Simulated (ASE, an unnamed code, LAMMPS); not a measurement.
# A ladder of settings on Σ7 (132)[11-2] symmetric tilt boundary in AlFe (336 atoms), part 2 of 2

Aim: see how far forces and energy of Σ7 (132)[11-2] symmetric tilt boundary in AlFe (336 atoms) move when the settings change, and what each change costs. A setting counts as converged where the r.m.s. difference of forces stays under 1 % of the r.m.s. force.

unnamed code; Kohn-Sham DFT, PBE, PAW (set soft_2), plane waves.

The cell: 168 Fe and 168 Al. The host structure and its lattice constant were typed by rule, without a check against the phase diagram.

So far. Step 3 (Plane-wave single point): The r.m.s. force component of 0.15 eV/Å and the pressure of 0.98 GPa set the scale for the differences below.

## (4) Cutoff 300 eV

The basis is cut, and this run measures the price in accuracy. It goes from 420 to 300 eV.

The input, input.yaml:

```yaml
crystal:
  lattice:
    - [7.12557, 0.0, 0.0]
    - [0.0, 13.33071, 0.0]
    - [0.0, 0.0, 42.51366]
  atoms:
    [... the 336 atom lines of step 3 ...]
magnetization:
  spin_polarized: true
kpoints:
  mp_grid: { grid: [3, 2, 1] }
hamiltonian:
  xc: pbe
scf:
  occupations: { method: fermi_dirac, width: 0.1 }
output:
  forces: true
  stress: true
  populations: true
  dos:
    method: { smearing: { sigma: 0.15 } }
    de: 0.1
    projected: { site_lists: { Al: [Al], Fe: [Fe] } }
  eigenvalues: true
basis:
  ecutwfc: "300 eV"
```

Command:

```console
$ dft run input.yaml --threads 32 --pin off --max-ram 143360MiB --backend cuda --events-out ev --progress --plain --runs-dir out
```

Numbers of over 12 decimals in the logs are rounded to 6 here.

The program printed:

```text
[...]
Warning: basis.ecutwfc = 300 eV is below the records' recommended 420 eV, and the density's cutoff is lower with it unless basis.ecutrho_ratio is high enough to keep the records' density cutoff: compare with a run at a higher cutoff
[...]
GPU FFT provider: cuFFT
GPU libraries: cuBLAS 13.8.1, cuFFT 12.4.0, cuSOLVER 12.3.2
[...]
Crystal: 336 atoms, lattice volume = 4038.326 Å³
Basis set: ecut = 300 eV, 47609 PW (Γ), exchange–correlation on 90×160×486 points (8 copies of the dense FFT grid, shifted against one another)
Bands: 2148, of which v1, the nominal top of the filled ones, is band 1596 counted from 1 (1595 counted from 0)
Symmetry: 6 space group operations
[...]
k-points: 4 of 6
[...]
Starting moments: Σ|m| = 386.4 μB on 168 of 336 sites
[...]
GPU buffer pool allocated for 874800 grid points (all kernels)
[...]
SCF iter   1: F=—  HF=-843042.977286 eV  |F-HF|=—  |Δ(HF+E_count)|=         —  Δρ=7.09e-2 (↑4.10e-2 ↓7.09e-2)  dr2=5.78e2  dr2_m=9.02e1  M=250.513 μB ∫|m|=284.102 μB  β_m=0.30  ethr=3.10e-3
[...]
SCF iter  15: F=—  HF=-843038.376299 eV  |F-HF|=—  |Δ(HF+E_count)|=   1.52e-1  Δρ=8.47e-3 (↑6.89e-3 ↓8.47e-3)  dr2=1.40e1  dr2_m=1.83e0  M=152.541 μB ∫|m|=183.002 μB  β_m=0.30  ethr=1.43e-4
[...]
spin-set hold released at iteration 15 (site moments' squared step at or under half its running peak, from the soft ceiling on): the magnetisation degrees of freedom join the quasi-Newton model from the next iteration; the mixer history was flushed
SCF iter  16: F=—  HF=-843038.839564 eV  |F-HF|=—  |Δ(HF+E_count)|=   4.63e-1  Δρ=1.34e-2 (↑7.73e-3 ↓1.34e-2)  dr2=4.74e1  dr2_m=1.61e0  M=152.650 μB ∫|m|=181.736 μB  β_m=0.18  ethr=1.43e-4
[...]
SCF iter  76: F=-843039.009004 eV  HF=-843039.009004 eV  |F-HF|=3.95e-8  |Δ(HF+E_count)|=   7.10e-9  Δρ=9.71e-7 (↑8.53e-7 ↓9.71e-7)  dr2=4.27e-8  dr2_m=2.41e-8  M=138.536 μB ∫|m|=160.462 μB  ethr=3.13e-12
SCF 1 converged in 76 iterations: F = -843039.009004 eV  dr2 = 4.27e-8
[...]
SCF converged after 76 iterations
Magnetization: 138.5362 μB (1665.2681 up, 1526.7319 down)
Absolute magnetization: 160.4714 μB (∫|ρ↑−ρ↓|, with the PAW one-centre terms)
[...]
Per-site moments (μB) at R_I (Å): [(1.749497, 1.016029), (-0.029338, 0.999064), (0.176202, 0.985479), (-0.027114, 1.011490), (0.705136, 0.997295), [...]
Free energy (F): -843039.009004 eV
[...]
Internal energy: -843027.140111 eV  (E = F + TS)
E sigma→0 (E₀):  -843033.074558 eV
Entropy (-TS):   -11.868894 eV (-35.324 meV/atom)
Fermi energy:    13.976697 eV
[...]
--- Forces (eV/Å), atoms counted from 1 ---
[... 336 lines of forces left out ...]
  max |Σ_I F_I| component: 4.38e-4 eV/Å
--- Stress (GPa, compression-positive) ---
        1.459185      -0.675995       0.000000
       -0.675996       2.038308      -0.000000
        0.000000      -0.000000       7.584366
  P = ⅓ Tr σ = 3.6940 GPa (36.940 kbar)
--- Band table (eV; the first three rows and the last of 8) ---
--- Löwdin populations: 336 sites ---
  site symbol       q [e]    m [muB]
[... 336 lines, one an atom, left out ...]
  spilling = 0.007926 (of n_electrons = 3192.000000)
```

Run time: 95 s. Hardware: 1 × NVIDIA GB200 with 32 threads of Arm Neoverse V2, shared host; peak memory 10 GiB; 8 min of CPU time.

That memory is the host's.

The program notes that the cutoff lies under the one recommended for these potentials.

Forces differ from the reference by 33 meV/Å r.m.s., 22 % of their size, far over a tolerance of 1 %; the energy by +235 meV/atom and the pressure by +2.7 GPa. The setting is coarser than the default on purpose.

## (5) Γ point alone

Dropping to Γ tests how far the cell itself samples the zone.

input.yaml, as its differences from that of step 4:

```diff
@@ -10,3 +10,3 @@
 kpoints:
-  mp_grid: { grid: [3, 2, 1] }
+  mp_grid: { grid: [1, 1, 1] }
 hamiltonian:
@@ -24,3 +24 @@
   eigenvalues: true
-basis:
-  ecutwfc: "300 eV"
```

The program printed:

```text
[...]
device memory: the entry about to start is reckoned to put 33.8 GiB on a device that reports 182.5 GiB free
GPU FFT provider: cuFFT
GPU libraries: cuBLAS 13.8.1, cuFFT 12.4.0, cuSOLVER 12.3.2
[...]
Crystal: 336 atoms, lattice volume = 4038.326 Å³
Basis set: ecut = 420 eV, 78917 PW (Γ), exchange–correlation on 96×180×576 points (8 copies of the dense FFT grid, shifted against one another)
Bands: 2148, of which v1, the nominal top of the filled ones, is band 1596 counted from 1 (1595 counted from 0)
Symmetry: 6 space group operations
[...]
k-points: 1
[...]
Starting moments: Σ|m| = 386.4 μB on 168 of 336 sites
[...]
GPU buffer pool allocated for 1244160 grid points (all kernels)
[...]
SCF iter   1: F=—  HF=-843133.691495 eV  |F-HF|=—  |Δ(HF+E_count)|=         —  Δρ=7.24e-2 (↑4.01e-2 ↓7.24e-2)  dr2=5.39e2  dr2_m=9.29e1  M=248.424 μB ∫|m|=283.752 μB  β_m=0.30  ethr=3.10e-3
[...]
SCF iter  71: F=—  HF=-843127.246777 eV  |F-HF|=—  |Δ(HF+E_count)|=   8.01e-6  Δρ=2.14e-5 (↑8.57e-6 ↓2.14e-5)  dr2=4.94e-5  dr2_m=2.31e-6  M=132.981 μB ∫|m|=154.192 μB  ethr=5.77e-10
[...]
iteration 71: the SCF's residuals had fallen too slowly under its mixing. It goes on by minimising its free energy, and can end on another state than longer mixing would; under `scf.algorithm: density_mixing` no SCF does so, but by `scf.convergence.dm_fallback`
SCF iter  72: F=—  HF=-843127.246780 eV  |F-HF|=—  |Δ(HF+E_count)|=   2.34e-6  Δρ=3.59e-5 (↑1.75e-5 ↓3.59e-5)  dr2=2.22e-4  dr2_m=3.90e-6  M=132.980 μB ∫|m|=154.190 μB  ethr=5.77e-10
[...]
SCF iter  80: F=-843127.246776 eV  HF=-843127.246776 eV  |F-HF|=8.61e-9  |Δ(HF+E_count)|=  3.49e-10  Δρ=1.23e-7 (↑3.16e-8 ↓1.23e-7)  dr2=9.06e-9  dr2_m=8.74e-11  M=132.973 μB ∫|m|=154.187 μB  ethr=1.00e-12
SCF 1 converged in 80 iterations: F = -843127.246776 eV  dr2 = 9.06e-9
[...]
SCF converged after 80 iterations
Stability not told: the SCF's own minimisation came to no verdict on its close, and a probe of this close gave no reading; the lowest value that the minimisation read is 2.8e-1 (residual 3.4e-1): no lower mode is shown, and none is ruled out
Magnetization: 132.9729 μB (1662.4864 up, 1529.5136 down)
Absolute magnetization: 154.3908 μB (∫|ρ↑−ρ↓|, with the PAW one-centre terms)
[...]
Per-site moments (μB) at R_I (Å): [(1.760786, 1.016029), (-0.027403, 0.999064), (0.009714, 0.985479), (-0.024994, 1.011490), (0.588917, 0.997295), [...]
Free energy (F): -843127.246776 eV
[...]
Internal energy: -843115.697875 eV  (E = F + TS)
E sigma→0 (E₀):  -843121.472326 eV
Entropy (-TS):   -11.548900 eV (-34.372 meV/atom)
Fermi energy:    14.017471 eV
[...]
--- Forces (eV/Å), atoms counted from 1 ---
[... 336 lines of forces left out ...]
  max |Σ_I F_I| component: 1.64e-5 eV/Å
--- Stress (GPa, compression-positive) ---
       -4.358901      -0.195242       0.000000
       -0.195242       0.082864      -0.000000
        0.000000      -0.000000       6.667781
  P = ⅓ Tr σ = 0.7972 GPa (7.972 kbar)
--- Band table (eV) ---
[... left out ...]
--- Löwdin populations: 336 sites ---
  site symbol       q [e]    m [muB]
[... 336 lines, one an atom, left out ...]
  spilling = 0.008290 (of n_electrons = 3192.000000)
```

Wall time 2.2 min (1 × NVIDIA GB200 with 32 threads); peak memory 9.5 GiB; 8.6 min of CPU time.

That memory is the host's; the program planned up to 33.8 GiB on the GPU.

The program notes that the stability of the SCF solution was not settled.

Forces differ from the reference by 29 meV/Å r.m.s., 19 % of their size; the energy by -28 meV/atom and the pressure by -0.18 GPa. The magnetic state differs (moment 133.0 against 135.9 μB), so this needn't be the setting's effect alone.

## (6) All settings compared

Differences are against the plane-wave reference (Kohn-Sham DFT, PBE, PAW (set soft_2), plane waves), whose r.m.s. force component is 0.152 eV/Å. Energies are set beside the reference only for runs with its functional, potentials and electron count. The program adds a Pulay correction for the finite basis to its stress, so pressure follows the cutoff otherwise than in a code without one. Times are for 1 × NVIDIA GB200 with 32 threads of Arm Neoverse V2, shared host. The reference's time includes ELF and grids, which some other runs skip.

| run | Δ force, r.m.s. (meV/Å) | share of r.m.s. force (%) | Δ energy (meV/atom) | Δ pressure (GPa) | cycles | time | host memory (GiB) | moment (μB) |
| --- | --- | --- | --- | --- | --- | --- | --- | --- |
| reference | - | - | - | - | 75 | 2.4 min | 15 | 135.9 |
| cutoff 300 eV | 33.4 | 22.0 | 235 | 2.71 | 76 | 95 s | 10 | 138.5 |
| Γ point alone † | 28.8 | 19.0 | -27.6 | -0.182 | 80 | 2.2 min | 9.5 | 133.0 |

† The run ended on another magnetic state or by a fallback minimiser, so its differences needn't be the setting's alone.

## (7) What the reference run shows

With the settings judged, the reference run is read for its physics.

Neighbours are counted within 3.38 Å (Al-Al), 3.38 Å (Al-Fe), 3.38 Å (Fe-Fe), cutoffs set anew for this text.

Length of the force by element and coordination:

| element | coordination | atoms | mean length of the force (eV/Å) | spread | least | most |
| --- | --- | --- | --- | --- | --- | --- |
| Al | all | 168 | 0.159 | 0.172 | 0.0035 | 0.511 |
| Al | 12 | 12 | 0.335 | 0.019 | 0.316 | 0.354 |
| Al | 13 | 12 | 0.401 | 0.110 | 0.292 | 0.511 |
| Al | 14 | 144 | 0.124 | 0.158 | 0.0035 | 0.480 |
| Fe | all | 168 | 0.186 | 0.220 | 0.005 | 0.642 |
| Fe | 12 | 12 | 0.497 | 0.0834 | 0.413 | 0.580 |
| Fe | 13 | 12 | 0.455 | 0.0384 | 0.417 | 0.494 |
| Fe | 14 | 144 | 0.138 | 0.198 | 0.005 | 0.642 |

By region:

| region | atoms | mean length of the force (eV/Å) |
| --- | --- | --- |
| lower grain | 168 | 0.173 |
| upper grain | 168 | 0.173 |

Magnetic moments by element and coordination:

| element | coordination | atoms | mean moment (μB) | spread | least | most |
| --- | --- | --- | --- | --- | --- | --- |
| Al | all | 168 | -0.0283 | 0.0051 | -0.0459 | -0.022 |
| Al | 12 | 12 | -0.0308 | 6.0e-4 | -0.0314 | -0.0301 |
| Al | 13 | 12 | -0.0349 | 0.0051 | -0.04 | -0.0298 |
| Al | 14 | 144 | -0.0276 | 0.0049 | -0.0459 | -0.022 |
| Fe | all | 168 | 0.845 | 0.389 | 0.177 | 1.72 |
| Fe | 12 | 12 | 1.62 | 0.036 | 1.59 | 1.66 |
| Fe | 13 | 12 | 1.52 | 0.178 | 1.34 | 1.70 |
| Fe | 14 | 144 | 0.724 | 0.266 | 0.177 | 1.72 |

Density of states as counts of states in windows of 1 eV (from the Fermi level), total and some projections:

| from (eV) | to (eV) | total up | total down | Fe d | Al p | Al s | Fe s |
| --- | --- | --- | --- | --- | --- | --- | --- |
| -14 | -11 | 0.0 | 0.0 | 0.0 | 0.0 | 0.0 | 0.0 |
| -11 | -10 | 2.9 | 2.9 | 0.0 | 0.6 | 2.3 | 3.0 |
| -10 | -9 | 13.3 | 13.3 | 0.1 | 6.8 | 9.4 | 10.1 |
| -9 | -8 | 21.8 | 21.6 | 0.8 | 16.0 | 14.7 | 11.4 |
| -8 | -7 | 28.0 | 27.7 | 2.6 | 23.3 | 19.2 | 9.8 |
| -7 | -6 | 34.1 | 32.9 | 6.7 | 27.0 | 24.8 | 7.5 |
| -6 | -5 | 54.1 | 47.2 | 24.6 | 37.0 | 31.8 | 6.5 |
| -5 | -4 | 50.6 | 49.4 | 35.0 | 37.4 | 19.5 | 6.8 |
| -4 | -3 | 115.6 | 78.4 | 97.2 | 70.0 | 12.9 | 11.5 |
| -3 | -2 | 181.9 | 139.2 | 222.1 | 82.8 | 6.1 | 4.4 |
| -2 | -1 | 262.3 | 155.4 | 362.7 | 37.8 | 1.7 | 7.7 |
| -1 | 0 | 227.4 | 290.2 | 466.6 | 30.6 | 2.1 | 6.8 |
| 0 | 1 | 73.5 | 146.9 | 183.9 | 23.5 | 2.0 | 3.9 |
| 1 | 2 | 68.8 | 107.6 | 116.5 | 40.8 | 6.3 | 6.0 |
| 2 | 3 | 36.4 | 47.0 | 32.5 | 32.4 | 6.8 | 3.6 |
| 3 | 4 | 56.3 | 43.4 | 24.2 | 25.3 | 15.7 | 21.0 |
| 4 | 5 | 76.4 | 79.6 | 31.6 | 40.5 | 42.8 | 22.9 |

The curve was stored every 0.100 eV, coarse against its broadening of 0.08 eV, so these counts are rough.

The stored curve holds about 1850 of the 3192 electrons; the rest, give or take the few that broadening carries across the Fermi level, lie in deeper levels below its range.

Not all projections were asked for or kept, so they needn't add up to the total.

The levels nearest the highest filled one (over half full), pooled over k-points and spins:

| level less the highest filled one (eV) | occupation |
| --- | --- |
| -0.0038 | 0.51 |
| -0.0029 | 0.507 |
| -0.0022 | 0.506 |
| -0.0018 | 0.505 |
| -3.0e-4 | 0.501 |
| 0 | 0.5 |
| 0.0025 | 0.494 |
| 0.0025 | 0.494 |
| 0.0033 | 0.492 |
| 0.0043 | 0.49 |
| 0.0045 | 0.489 |
| 0.0045 | 0.489 |

Planar average of the electrostatic potential energy along the normal, with the Fermi level as zero, after a running mean with a triangular window 4 Å wide at its base:

| height (Å) | potential energy (eV) |
| --- | --- |
| 0.0 | -7.12 |
| 1.2 | -7.56 |
| 2.4 | -7.67 |
| 3.7 | -7.73 |
| 4.9 | -7.72 |
| 6.1 | -7.72 |
| 7.2 | -7.71 |
| 8.4 | -7.71 |
| 9.7 | -7.71 |
| 10.9 | -7.72 |
| 12.1 | -7.72 |
| 13.3 | -7.71 |
| 14.5 | -7.71 |
| 15.8 | -7.70 |
| 17.0 | -7.74 |
| 18.2 | -7.72 |
| 19.3 | -7.77 |
| 20.5 | -7.31 |
| 21.8 | -7.28 |
| 23.0 | -7.68 |
| 24.2 | -7.69 |
| 25.4 | -7.76 |
| 26.6 | -7.70 |
| 27.9 | -7.72 |
| 29.1 | -7.71 |
| 30.3 | -7.71 |
| 31.4 | -7.72 |
| 32.6 | -7.71 |
| 34.0 | -7.72 |
| 35.1 | -7.71 |
| 36.3 | -7.71 |
| 37.5 | -7.72 |
| 38.7 | -7.73 |
| 40.0 | -7.75 |
| 41.2 | -7.60 |
| 42.4 | -7.13 |

Forces differ by site in this geometry: Al atoms with 13 neighbours bear 0.40 eV/Å on average, against 0.12 eV/Å for those with 14. The cell holds a total moment of 136 μB; no search proves this magnetic order the lowest. Within 0.4 eV of the Fermi level the largest share is Fe d (91 % of the projected weight).

## (8) Structure statistics

Bonds and neighbours are counted at the geometry of the runs.

Density 5.72 g/cm³, 12.02 Å³ an atom.

g(r), total and by pair (bins of 0.1 Å):

| r (Å) | total | Al-Al | Al-Fe | Fe-Fe |
| --- | --- | --- | --- | --- |
| 2.25 | 0.00 | 0.00 | 0.00 | 0.00 |
| 2.35 | 0.37 | 0.00 | 0.62 | 0.25 |
| 2.45 | 5.51 | 0.23 | 10.90 | 0.00 |
| 2.55 | 5.88 | 0.00 | 11.60 | 0.42 |
| 2.65 | 0.73 | 0.98 | 0.79 | 0.38 |
| 2.75 | 0.54 | 0.72 | 0.18 | 1.08 |
| 2.85 | 3.21 | 6.59 | 0.00 | 6.25 |
| 2.95 | 2.02 | 3.97 | 0.00 | 4.13 |
| 3.05 | 0.48 | 0.89 | 0.00 | 1.03 |
| 3.15 | 0.14 | 0.27 | 0.00 | 0.27 |
| 3.25 | 0.03 | 0.13 | 0.00 | 0.00 |
| 3.35 | 0.03 | 0.00 | 0.06 | 0.00 |
| 3.45 | 0.06 | 0.12 | 0.06 | 0.00 |
| 3.55 | 0.06 | 0.00 | 0.06 | 0.11 |
| 3.65 | 0.10 | 0.00 | 0.20 | 0.00 |
| 3.75 | 0.14 | 0.29 | 0.05 | 0.19 |
| 3.85 | 0.21 | 0.55 | 0.00 | 0.28 |
| 3.95 | 0.74 | 1.30 | 0.00 | 1.66 |
| 4.05 | 3.05 | 5.98 | 0.00 | 6.24 |
| 4.15 | 2.08 | 4.32 | 0.12 | 3.75 |
| 4.25 | 0.21 | 0.30 | 0.04 | 0.45 |
| 4.35 | 0.27 | 0.21 | 0.29 | 0.29 |
| 4.45 | 0.47 | 0.27 | 0.48 | 0.62 |
| 4.55 | 0.48 | 0.33 | 0.76 | 0.07 |
| 4.65 | 1.64 | 0.06 | 3.21 | 0.06 |
| 4.75 | 3.47 | 0.12 | 6.78 | 0.18 |
| 4.85 | 3.20 | 0.64 | 5.81 | 0.52 |
| 4.95 | 1.68 | 2.22 | 1.12 | 2.28 |
| 5.05 | 1.63 | 2.76 | 0.48 | 2.81 |
| 5.15 | 0.21 | 0.21 | 0.21 | 0.20 |
| 5.25 | 0.10 | 0.10 | 0.07 | 0.15 |
| 5.35 | 0.19 | 0.19 | 0.17 | 0.24 |
| 5.45 | 0.17 | 0.23 | 0.16 | 0.14 |
| 5.55 | 0.10 | 0.18 | 0.09 | 0.04 |
| 5.65 | 0.45 | 0.82 | 0.06 | 0.86 |
| 5.75 | 0.37 | 0.66 | 0.04 | 0.74 |
| 5.85 | 0.63 | 1.20 | 0.04 | 1.24 |
| 5.95 | 0.36 | 0.50 | 0.21 | 0.50 |
| 6.05 | 0.35 | 0.23 | 0.54 | 0.11 |
| 6.15 | 1.11 | 0.43 | 1.82 | 0.36 |
| 6.25 | 2.10 | 0.80 | 3.40 | 0.80 |
| 6.35 | 3.33 | 2.27 | 4.31 | 2.44 |
| 6.45 | 1.81 | 3.09 | 0.51 | 3.15 |
| 6.55 | 1.48 | 2.94 | 0.13 | 2.72 |

Neighbours by pair of elements; one cutoff, the widest of the pairs' first minima of g(r), serves all pairs of this metal (cutoffs were set anew for this text, so counts can differ from the run's own analysis):

| pair A-B | cutoff (Å) | bonds | mean length (Å) | spread (Å) | shortest (Å) | B about A | A about B |
| --- | --- | --- | --- | --- | --- | --- | --- |
| Al-Al | 3.38 | 498 | 2.87 | 0.119 | 2.43 | 5.93 | 5.93 |
| Al-Fe | 3.38 | 1320 | 2.5 | 0.051 | 2.33 | 7.86 | 7.86 |
| Fe-Fe | 3.38 | 498 | 2.87 | 0.124 | 2.33 | 5.93 | 5.93 |

How many atoms have how many bonded neighbours:

| element | mean | 12 | 13 | 14 |
| --- | --- | --- | --- | --- |
| Al | 13.8 | 12 | 12 | 144 |
| Fe | 13.8 | 12 | 12 | 144 |

Bond length by coordination (bonds to H left out):

| element | coordination | atoms | mean bond length (Å) |
| --- | --- | --- | --- |
| Al | 12 | 12 | 2.58 |
| Al | 13 | 12 | 2.68 |
| Al | 14 | 144 | 2.66 |
| Fe | 12 | 12 | 2.58 |
| Fe | 13 | 12 | 2.68 |
| Fe | 14 | 144 | 2.66 |

First main peaks of g(r), for some of the pairs, lie near 2.88 Å (Al-Al), 2.50 Å (Al-Fe) and 2.88 Å (Fe-Fe). With the cutoffs above, 86 % of Al atoms have 14 and 86 % of Fe atoms have 14 bonded neighbours.

Local excerpt of 15 atoms (numbers count through the whole input) about Al314, picked at random; x, y, z are measured from there.

| atom | x | y | z | distance (Å) | bonds | moment (μB) | Fx | Fy | Fz (eV/Å) |
| --- | --- | --- | --- | --- | --- | --- | --- | --- | --- |
| Al314 | 0.00 | 0.00 | 0.00 | 0.00 | 14 | -0.03 | 0.005 | -0.002 | 0.002 |
| Fe321 | -1.19 | 1.60 | -1.46 | 2.47 | 14 | 0.71 | 0.032 | -0.048 | -0.072 |
| Fe313 | 0.04 | 1.00 | 2.27 | 2.48 | 14 | 0.73 | 0.002 | 0.001 | -0.010 |
| Fe327 | 1.22 | -1.52 | 1.55 | 2.49 | 14 | 0.69 | -0.015 | 0.011 | -0.003 |
| Fe317 | 2.38 | -0.27 | -0.68 | 2.49 | 14 | 0.54 | -0.044 | 0.076 | -0.191 |
| Fe315 | -2.35 | 0.36 | 0.79 | 2.51 | 14 | 0.68 | 0.025 | -0.009 | -0.017 |
| Fe331 | -0.03 | -1.04 | -2.28 | 2.51 | 14 | 0.68 | 0.002 | -0.103 | 0.077 |
| Fe329 | -1.19 | -2.22 | 0.00 | 2.52 | 14 | 0.88 | -0.038 | -0.027 | 0.000 |
| Fe319 | 1.19 | 2.22 | 0.00 | 2.52 | 14 | 0.88 | -0.038 | -0.027 | 0.000 |
| Al310 | -1.15 | -1.22 | 2.27 | 2.82 | 14 | -0.03 | 0.002 | 0.016 | 0.011 |
| Al320 | 1.16 | 1.18 | -2.30 | 2.83 | 14 | -0.03 | -0.121 | 0.076 | 0.184 |
| Al328 | 1.20 | -2.50 | -0.68 | 2.85 | 14 | -0.02 | 0.052 | 0.018 | 0.088 |
| Al316 | -2.39 | -0.61 | -1.47 | 2.87 | 14 | -0.03 | 0.013 | -0.022 | 0.072 |
| Al282 | -1.16 | 2.58 | 0.79 | 2.94 | 14 | -0.03 | -0.045 | 0.017 | -0.029 |
| Al278 | 2.41 | 0.70 | 1.55 | 2.95 | 14 | -0.02 | 0.021 | -0.017 | 0.006 |

The column of bonds counts only the pairs Al-Al within 3.38 Å, Al-Fe within 3.38 Å, Fe-Fe within 3.38 Å; other neighbours, such as metal atoms beside each other in a compound, aren't counted, and periodic images can show an atom twice.

## (9) Results

| Quantity | Value |
| --- | --- |
| free energy per atom | -2509.2797 eV/atom |
| density | 5.722 g/cm³ |
| pressure | 0.9796 GPa |
| r.m.s. force component | 0.1516 eV/Å |
| wall time of the 3 DFT runs | 6.2 min |

No finished run tests a higher cutoff or a denser k-mesh on its own, so convergence there is open, and in a cell without a clear gap sampling can be the largest error. Of the numerical variants, cutoff 300 eV (22 %) lies over 1 %. Γ point alone (19 %) can't be judged, since the magnetic state or the way of reaching it differed too.

1129 levels are partly filled, by over 2 % (on the run's k-points), as in a metal. Forces differ by site in this geometry: Al atoms with 13 neighbours bear 0.40 eV/Å on average, against 0.12 eV/Å for those with 14. With the cutoffs above, 86 % of Al atoms have 14 and 86 % of Fe atoms have 14 bonded neighbours.

What to keep in mind: The geometry was minimised with a classical potential after classical dynamics and isn't relaxed at this level: its force components are 0.15 eV/Å r.m.s. The run was spin polarised, started with 168 parallel moments, ending at 135.9 μB in the cell; that starting order needn't be the real material's, and it bears on forces, charges and levels. The stress is far from hydrostatic: its diagonal is -1.4, -0.9, 5.2 GPa, compression counted positive.

[Logs are printed without paths, hosts, clocks, repeated set-up lines and the standing remarks that a program may print on its own settings, such as how far it seeks lower states.]

[Hosts, paths, dates, database ids (printed as entryN), source tags and the programs' standing remarks are cut or masked in the printed files.]
